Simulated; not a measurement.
# Ca5Cd3O8 (Cd on 38 % of the Ca sites, one arrangement): spectral function in the small cell's zone, part 2 of 4

Wanted: the spectral function A(k,E) of Ca5Cd3O8 (Cd on 38 % of the Ca sites, one arrangement) along the parent's path. Spin–orbit coupling is left out of the bands unless a step names it.

DFT, PBE, plane-wave PAW, default files, scalar-relativistic (the session's first sound run).

So far: The structure; Relaxation.

The structure was built from a prototype and need not be the compound's stable phase.

### Step 3. Effective bands

The supercell folds the bands of 8 small cells together. Projecting each state on the small cell's wave vectors undoes that and gives the initial-state part of what angle-resolved photoemission maps, without matrix elements.

File input.yaml:

```yaml
crystal:
  lattice:
    - [0.0, -4.77025, -4.77025]
    - [4.77025, 4.77025, 0.0]
    - [4.77025, 0.0, 4.77025]
  atoms:
    - { symbol: Cd, position: [0.5, 0.0, 0.0] }
    - { symbol: Cd, position: [0.5, 0.5, 0.0] }
    - { symbol: Cd, position: [0.5, 0.0, 0.5] }
    - { symbol: Ca, position: [0.5, 0.5, 0.5] }
    - { symbol: Ca, position: [0.0, 0.0, 0.0] }
    - { symbol: Ca, position: [0.0, 0.5, 0.0] }
    - { symbol: Ca, position: [0.0, 0.0, 0.5] }
    - { symbol: Ca, position: [0.0, 0.5, 0.5] }
    - { symbol: O, position: [0.2450561907, 0.2499981854, 0.2499981854] }
    - { symbol: O, position: [0.2450561907, 0.7450598199, 0.2499981854] }
    - { symbol: O, position: [0.2450561907, 0.2499981854, 0.7450598199] }
    - { symbol: O, position: [0.2464039052, 0.7488013017, 0.7488013017] }
    - { symbol: O, position: [0.7535960948, 0.2511986983, 0.2511986983] }
    - { symbol: O, position: [0.7549438093, 0.7500018146, 0.2549401801] }
    - { symbol: O, position: [0.7549438093, 0.2549401801, 0.7500018146] }
    - { symbol: O, position: [0.7549438093, 0.7500018146, 0.7500018146] }
kpoints:
  mp_grid: { grid: [4, 4, 4] }
scf:
  occupations: { method: fermi_dirac, width: 0.02 }
  n_extra_bands: 13
hamiltonian:
  xc: pbe
  pseudopotentials: { kind: paw }
output:
  forces: true
  stress: true
  efg: { contact_densities: true }
  dos:
    projected: true
    de: 0.05
    e_range: [-30, 12]
    method: { smearing: { sigma: 0.1, scheme: gaussian } }
  eigenstates:
    kpoints:
      - [0.0, 0.0, 0.0]
      - [-0.1, 0.1, 0.0]
      - [-0.2, 0.2, 0.0]
      - [-0.3, 0.3, 0.0]
      - [-0.4, 0.4, 0.0]
      - [-0.5, 0.5, 0.0]
      # [... 31 more points ...]
      - [0.0, 0.25, 0.25]
      - [0.0, 0.125, 0.125]
    e_range: [-7.0, 6.0]
    unfold: { supercell_matrix: [[-2, 0, 0], [0, 0, 2], [0, 2, 0]] }
```

On the command line:

```sh
$ dft run input.yaml --threads 4 --pin off --max-ram 12288MiB --backend cpu --events-out ev --progress --plain --runs-dir out
```

Numbers of over 12 decimals in the logs are rounded to 6 here.

The program printed:

```text
[...]
Cd: output.efg is read without spin–orbit coupling, which moves field gradients at and beside such atoms by some per cent and up to a factor of two; PAW files take it under magnetization.noncollinear and magnetization.spin_orbit
[...]
Crystal: 16 atoms, lattice volume = 217.097 Å³
Basis set: ecut = 420 eV, 4279 PW (Γ), exchange–correlation on 96×96×96 points (8 copies of the dense FFT grid, shifted against one another)
Bands: 92, of which v1, the nominal top of the filled ones, is band 79 counted from 1 (78 counted from 0)
Symmetry: 12 space group operations
[...]
k-points: 13 of 64
[...]
SCF iter   1: F=—  HF=-38403.176026 eV  |F-HF|=—  |Δ(HF+E_count)|=         —  Δρ=1.28e-3  dr2=3.00e-3  ethr=1.77e-3  ⟨swp⟩=7.2  Hψ=4608  notcnv=0  defer=28
[...]
SCF iter   7: F=-38403.178780 eV  HF=-38403.178780 eV  |F-HF|=1.59e-8  |Δ(HF+E_count)|=   7.44e-8  Δρ=2.79e-6  dr2=2.99e-8  ethr=6.33e-11  ⟨swp⟩=12.6  Hψ=5648  notcnv=0
SCF 1 converged in 7 iterations: F = -38403.178780 eV  dr2 = 2.99e-8
[...]
NSCF: frozen V_eff on 39 k-points
SCF converged after 7 iterations
Free energy (F): -38403.178780 eV
[...]
Internal energy: -38403.178780 eV  (E = F + TS)
E sigma→0 (E₀):  -38403.178780 eV
Fermi energy:    10.489646 eV
[...]
--- Forces (eV/Å), atoms counted from 1 ---
  atom   1  Cd     0.00000000    -0.00000000    -0.00000000
  atom   2  Cd     0.00000000    -0.00000000    -0.00000000
  atom   3  Cd     0.00000000    -0.00000000    -0.00000000
  atom   4  Ca     0.00000000     0.00000000     0.00000000
  atom   5  Ca    -0.00000000     0.00000000     0.00000000
  atom   6  Ca     0.00000000     0.00000000    -0.00000000
  atom   7  Ca     0.00000000     0.00000000     0.00000000
  atom   8  Ca     0.00000000     0.00000000     0.00000000
  atom   9  O     -0.00047222     0.00096056     0.00096056
  atom  10  O     -0.00096056     0.00047222     0.00096056
  atom  11  O     -0.00096056     0.00096056     0.00047222
  atom  12  O      0.01687722    -0.01687722    -0.01687722
  atom  13  O     -0.01687722     0.01687722     0.01687722
  atom  14  O      0.00096056    -0.00096056    -0.00047222
  atom  15  O      0.00096056    -0.00047222    -0.00096056
  atom  16  O      0.00047222    -0.00096056    -0.00096056
  max |Σ_I F_I| component: 2.71e-18 eV/Å
--- Stress (GPa, compression-positive) ---
        2.285482       0.580602       0.580602
        0.580602       2.285482      -0.580602
        0.580602      -0.580602       2.285482
  P = ⅓ Tr σ = 2.2855 GPa (22.855 kbar)
--- PAW observables at the nuclei: V_zz in 10²¹ V/m², potentials from the cell's mean, atoms counted from 1 ---
  atom   1  Cd V_zz =    -0.504659   η = 0.4006   by run symmetry: allowed
            electrostatic potential = -7707.623359 V   contact ρ = 1035867.128572 e/Å³
  atom   2  Cd V_zz =    -0.504659   η = 0.4006   by run symmetry: allowed
            electrostatic potential = -7707.623359 V   contact ρ = 1035867.128572 e/Å³
  atom   3  Cd V_zz =    -0.504659   η = 0.4006   by run symmetry: allowed
            electrostatic potential = -7707.623359 V   contact ρ = 1035867.128572 e/Å³
  atom   4  Ca V_zz =    -0.077377   η = 0.0000   by run symmetry: allowed
            electrostatic potential = -2219.015599 V   contact ρ = 41254.016310 e/Å³
  atom   5  Ca V_zz =    +0.093961   η = 0.0000   by run symmetry: allowed
            electrostatic potential = -2219.015907 V   contact ρ = 41254.013826 e/Å³
  atom   6  Ca V_zz =    +0.322120   η = 0.0013   by run symmetry: allowed
            electrostatic potential = -2218.963534 V   contact ρ = 41254.004443 e/Å³
  atom   7  Ca V_zz =    +0.322120   η = 0.0013   by run symmetry: allowed
            electrostatic potential = -2218.963534 V   contact ρ = 41254.004443 e/Å³
  atom   8  Ca V_zz =    +0.322120   η = 0.0013   by run symmetry: allowed
            electrostatic potential = -2218.963534 V   contact ρ = 41254.004443 e/Å³
  atom   9  O  V_zz =    -3.348277   η = 0.0853   by run symmetry: allowed
            electrostatic potential = -626.110393 V   contact ρ = 2157.580649 e/Å³
  atom  10  O  V_zz =    -3.348277   η = 0.0853   by run symmetry: allowed
            electrostatic potential = -626.110393 V   contact ρ = 2157.580649 e/Å³
  atom  11  O  V_zz =    -3.348277   η = 0.0853   by run symmetry: allowed
            electrostatic potential = -626.110393 V   contact ρ = 2157.580649 e/Å³
  atom  12  O  V_zz =    +0.142849   η = 0.0000   by run symmetry: allowed
            electrostatic potential = -625.921466 V   contact ρ = 2158.150500 e/Å³
  atom  13  O  V_zz =    +0.142849   η = 0.0000   by run symmetry: allowed
            electrostatic potential = -625.921466 V   contact ρ = 2158.150500 e/Å³
  atom  14  O  V_zz =    -3.348277   η = 0.0853   by run symmetry: allowed
            electrostatic potential = -626.110393 V   contact ρ = 2157.580649 e/Å³
  atom  15  O  V_zz =    -3.348277   η = 0.0853   by run symmetry: allowed
            electrostatic potential = -626.110393 V   contact ρ = 2157.580649 e/Å³
  atom  16  O  V_zz =    -3.348277   η = 0.0853   by run symmetry: allowed
            electrostatic potential = -626.110393 V   contact ρ = 2157.580649 e/Å³
--- Band table (eV; the first three rows and the last of 13) ---
  k-point 0: bands = [... 75 lower, 8.8497, 8.9891, 9.0038, 9.0038, 11.5798, 14.2116, 14.2287, 14.2287, ... 9 higher]
  k-point 1: bands = [... 75 lower, 9.0312, 9.0701, 9.1739, 9.2025, 12.3448, 14.3696, 14.5065, 14.5249, ... 9 higher]
  k-point 2: bands = [... 75 lower, 9.1892, 9.2132, 9.2857, 9.2941, 13.4330, 13.7471, 14.7635, 14.9914, ... 9 higher]
  k-point 12: bands = [... 75 lower, 9.1336, 9.3074, 9.3803, 9.3803, 13.2284, 14.3476, 14.4610, 14.4610, ... 9 higher]
```

Run time: 11 s. Hardware: 4 threads of Intel Xeon Platinum 8488C (Sapphire Rapids), shared host; peak memory 1.1 GiB; 40 s of CPU time.

In the SCF lines HF is the Harris–Foulkes energy and dr2 the Hartree energy of the density residual, in eV; the loop may stop once dr2 is under the threshold and the program's other checks hold. Hψ counts applications of the Hamiltonian.

This step gave:

- pressure: 2.285 GPa
- gap on the k-mesh: 2.200 eV
- zero of energy: valence-band maximum
- share of occupied states in no projected shell: 0.0164 of the occupied states in the window

A(k,E), total over k along the path and E. Zero: valence-band maximum.

Values in eV⁻¹, 12 rows by 16 columns, each cell a mean:
```
0.78 0.72 0.22 0.16 0.16 0.35 0.74 0.80 0.76 0.72 0.40 0.44 0.78 0.84 0.71 0.15
0.11 0.19 0.60 0.81 0.82 0.58 0.31 0.33 0.15 0.12 0.27 0.58 0.42 0.26 0.40 0.79
0.04 0.14 0.35 0.16 0.07 0.03 0.07 0.36 0.05 0.04 0.31 0.14 0.05 0.03 0.05 0.12
0.21 0.50 0.07 0.02 0.02 0.01 0.01 0.03 0.50 0.17 0.35 0.02 0.01 0.01 0.01 0.02
0.53 0.03 0.01 0.02 0.02 0.01 0.01 0.01 0.22 0.56 0.03 0.01 0.02 0.01 0.01 0.02
0.05 0.03 0.02 0.02 0.02 0.02 0.02 0.02 0.04 0.05 0.03 0.02 0.02 0.02 0.01 0.02
1.42 0.50 0.23 0.18 0.28 0.39 0.26 0.47 0.98 1.42 0.98 0.64 0.34 0.27 0.11 0.22
1.44 1.87 1.84 1.84 1.32 0.64 1.05 1.33 1.60 1.45 1.03 0.97 1.16 0.92 1.09 1.61
0.13 0.36 0.53 0.72 1.19 1.59 0.99 0.64 0.31 0.11 0.61 0.44 0.41 1.15 1.44 0.99
0.07 0.19 0.30 0.32 0.20 0.24 0.40 0.35 0.12 0.06 0.24 0.48 0.49 0.39 0.22 0.22
0.08 0.05 0.06 0.05 0.04 0.03 0.05 0.05 0.06 0.08 0.04 0.09 0.13 0.04 0.03 0.04
0.01 0.01 0.01 0.02 0.02 0.01 0.01 0.01 0.01 0.01 0.01 0.02 0.02 0.01 0.01 0.02
```
Columns: k along the path (Å⁻¹) from 0 to 5.91 (not evenly spaced); rows upwards: E (eV) from -5.59 to 6.81.

Peaks of A(k,E) at the labelled points: for each region the eleven nearest the zero at most, each over 6 % of that point's highest, and the highest may be left out; weight and spread sum the levels within three half widths or 0.3 eV, so near peaks share levels. Peaks of the spectral function, the first 40 of 53 rows:

```
point  weight on  E (eV)  A (1/eV)  weight near the peak  rms spread of levels (eV)
    Γ      total   -0.91     1.551                 0.525                      0.119
    Γ      total   -0.39     10.43                 2.876                      0.075
    Γ      total    2.21     3.122                 0.793                          0
    Γ      total    6.71     2.637                  1.65                      0.104
    X      total   -3.43     0.392                 0.111                      0.097
    X      total   -2.37     3.742                 0.991                      0.022
    X      total   -1.13     4.129                 1.867                       0.11
    X      total   -0.91      3.87                 1.889                      0.116
    X      total   -0.55     1.113                 0.339                      0.093
    X      total    4.85      2.72                 0.688                      0.008
    X      total    5.51     1.545                  0.38                          0
    X      total    6.73     0.358                  0.11                       0.08
    U      total   -3.15     0.636                 0.185                      0.092
    U      total   -2.21     1.781                 0.963                      0.124
    U      total   -2.01     2.964                 1.749                      0.152
    U      total   -1.81     3.773                 1.484                       0.11
    U      total   -1.37     0.587                 0.187                      0.174
    U      total   -1.03     1.091                 0.346                      0.078
    U      total   -0.53     1.011                 0.217                      0.013
    U      total   -0.23     1.658                  0.43                       0.08
    U      total    5.21     0.778                 0.242                      0.134
    U      total    5.67     2.005                 0.568                      0.054
    U      total    6.53     0.863                  0.21                      0.027
    K      total   -3.15     0.636                 0.185                      0.092
    K      total   -2.21     1.781                 0.963                      0.124
    K      total   -2.01     2.964                 1.749                      0.152
    K      total   -1.81     3.773                 1.484                       0.11
    K      total   -1.37     0.587                 0.187                      0.174
    K      total   -1.03     1.091                 0.346                      0.078
    K      total   -0.53     1.011                 0.217                      0.013
    K      total   -0.23     1.658                  0.43                       0.08
    K      total    5.21     0.778                 0.242                      0.134
    K      total    5.67     2.005                 0.568                      0.054
    K      total    6.53     0.863                  0.21                      0.027
    L      total   -3.43     2.278                 0.648                      0.081
    L      total   -2.29     0.946                 0.244                       0.03
    L      total   -1.35     2.027                 0.515                      0.046
    L      total   -0.55     4.362                 1.268                      0.049
    L      total    4.85     1.057                 0.264                      0.008
    L      total    5.51     1.164                 0.283                          0
```

Edge weights, by row:

```
state (among the solved points)  E (eV)    k1    k2    k3  weight
                    valence top  -0.086  0.25  0.25  0.25   0.351
                    valence top  -0.086  0.75  0.75  0.75   0.351
                    valence top  -0.086  0.75  0.25  0.25   0.148
                    valence top  -0.086  0.25  0.75  0.75   0.148
              conduction bottom     2.2     0     0     0   0.793
              conduction bottom     2.2   0.5     0     0   0.126
              conduction bottom     2.2   0.5   0.5   0.5   0.014
              conduction bottom     2.2     0     0   0.5   0.014
```

The DOS has structure finer than the step of the table below, so its rows give means over 1 eV, whole bins alone (the curve runs from -21.3 to 6.53 eV). Peaks (eV: height): total -18.7: 53.0, -15.4: 23.4, -6.3: 71.0, -0.5: 29.0; O 2p -6.3: 3.36, -3.4: 9.21, -1.3: 20.0, -0.5: 25.9; Cd 4d -6.3: 66.9; Cd 5p* -1.4: 1.23, 5.4: 7.41; Cd 5s -3.4: 3.91, 3.8: 1.78, 5.1: 1.90, 5.5: 3.02.

* holds the states left over by the projection beside any projected weight of its own. Table of DOS by E, zero at the valence-band maximum; means over each step; 7 of 9 lines; values in states/eV/cell:

```
E (eV)   total     O 2p    Cd 4d   Cd 5p*    Cd 5s    Ca 4s     O 2s
   -20   0.350  0.00407   3.0e-4        0   7.2e-4  0.00337   0.0411
   -19    27.7    0.305   0.0153   6.1e-4   0.0746    0.221     1.23
   -18    1.93   0.0141   2.2e-4        0   1.6e-4   8.8e-4  0.00285
   -17       0        0        0        0        0        0        0
   -16    4.54  0.00517   0.0466  0.00136    0.109    0.314     3.78
   -15    11.5   0.0186    0.121  0.00238    0.135    0.304     9.60
   -14       0        0        0        0        0        0        0
   -13       0        0        0        0        0        0        0
   -12       0        0        0        0        0        0        0
   -11       0        0        0        0        0        0        0
   -10       0        0        0        0        0        0        0
    -9       0        0        0        0        0        0        0
    -8       0        0        0        0        0        0        0
    -7    3.47    0.166     3.26  0.00416   0.0201   0.0149  0.00869
    -6    26.5     1.14     25.1   0.0330   0.0508   0.0507    0.145
    -5       0        0        0        0        0        0        0
    -4   0.638    0.396   0.0250   0.0143    0.170   0.0129   0.0162
    -3    6.31     4.20    0.231    0.169     1.38    0.166    0.123
    -2    13.7     11.9    0.237    0.770   0.0511    0.612   0.0639
    -1    18.5     16.9    0.423    0.826   0.0208    0.174   0.0466
     0    8.83     7.95    0.531    0.230  0.00585   0.0382   0.0175
     1       0        0        0        0        0        0        0
     2  0.0312  0.00380        0   5.5e-4  0.00913   0.0102  0.00755
     3   0.458    0.122   3.5e-4   0.0110    0.145    0.100   0.0769
     4    2.26    0.671   9.9e-4    0.148     1.02    0.209    0.202
     5    5.64    0.710  0.00395     3.31     1.29    0.216    0.107
     6    7.94    0.544  0.00284     6.36    0.617    0.344   0.0658
```

This run's widths, added to any smearing of the DOS itself: Gaussian 0.35 eV, Lorentzian 0.1 eV plus 0.05 an eV of depth. Intensity against binding energy, zero at the valence-band maximum; values in % of the maximum within 13 eV:

```
binding energy (eV)  21.2 eV  60 eV  1253.6 eV  1486.7 eV  5414.7 eV
                 -1     1.46  0.565      0.235      0.232      0.239
                  0     32.7   10.5       2.29       2.20       1.99
                  1     86.1   25.4       3.40       3.17       2.82
                  2     61.1   18.3       2.91       2.77       2.98
                  3     21.1   7.27       2.57       2.60       4.88
                  4     4.19   2.48       1.75       1.75       2.15
                  5     3.47   4.98       4.86       4.86       4.92
                  6     42.3   73.0       73.2       73.2       73.2
                  7     10.0   16.9       16.9       16.9       17.0
                  8     1.57   2.52       2.56       2.56       2.59
                  9    0.669   1.04       1.11       1.11       1.14
                 10    0.383  0.601      0.707      0.705      0.756
                 11    0.253  0.434      0.589      0.587      0.662
                 12        -  0.389      0.626      0.624      0.747
                 13        -  0.469      0.877      0.875       1.12
                 14        -  0.976       1.94       1.95       2.69
                 15        -   4.78       9.31       9.35       13.6
                 16        -   3.00       6.26       6.27       8.94
                 17        -   1.05       3.40       3.36       3.91
                 18        -   2.10       9.97       9.77       10.1
                 19        -   4.69       23.1       22.6       23.3
                 20        -   1.40       6.50       6.37       6.66
                 21        -  0.451       1.96       1.92       2.02
```

Maxima picked by a test of local sharpness, so broad peaks and shoulders can be missing; peaks within 0.45 eV of a curve's cut are left out. Valence peaks, by row:

```
photon energy (eV)  binding energy (eV)  height (% of the maximum within 13 eV)  main shell  its share (%)
              21.2                6.291                                   58.32       Cd 4d          87.59
              21.2                3.291                                   27.12        O 2p          96.08
              21.2                1.241                                   93.14        O 2p          98.99
              21.2               0.4406                                     100        O 2p          97.57
                60                18.84                                   4.874       Ca 3p           83.2
                60                15.34                                   5.868        O 2s          89.31
                60                6.241                                     100       Cd 4d          97.86
                60                3.291                                   9.392        O 2p          78.11
                60                1.241                                    27.2        O 2p          95.45
                60               0.4406                                   31.77        O 2p          86.47
              1254                18.79                                   24.21       Ca 3p          95.68
              1254                15.34                                   11.47        O 2s          89.02
              1254                6.241                                     100       Cd 4d          99.52
              1254               0.4406                                   6.482       Cd 4d          66.31
              1487                18.79                                   23.69       Ca 3p          95.55
              1487                15.34                                   11.52        O 2s          89.06
              1487                6.241                                     100       Cd 4d          99.53
              1487               0.4406                                   6.221       Cd 4d          69.11
              5415                18.84                                   24.36       Ca 3p          93.16
              5415                15.34                                   16.88        O 2s          89.98
              5415                6.241                                     100       Cd 4d          99.31
              5415                3.291                                   7.297       Cd 5s          63.77
              5415               0.4406                                   5.663       Cd 4d          75.74
```

(Part 2 of 4 ends here.)

[Logs are printed without paths, hosts, clocks, repeated set-up lines and the standing remarks that a program may print on its own settings, such as how far it seeks lower states.]

[Hosts, paths, dates, database ids (printed as entryN), source tags and the programs' standing remarks are cut or masked in the printed files.]

[Maps of the electrostatic potential energy from the program leave out the sawtooth potential of an applied field or a dipole correction, so their vacuum need not be flat; work functions include it.]
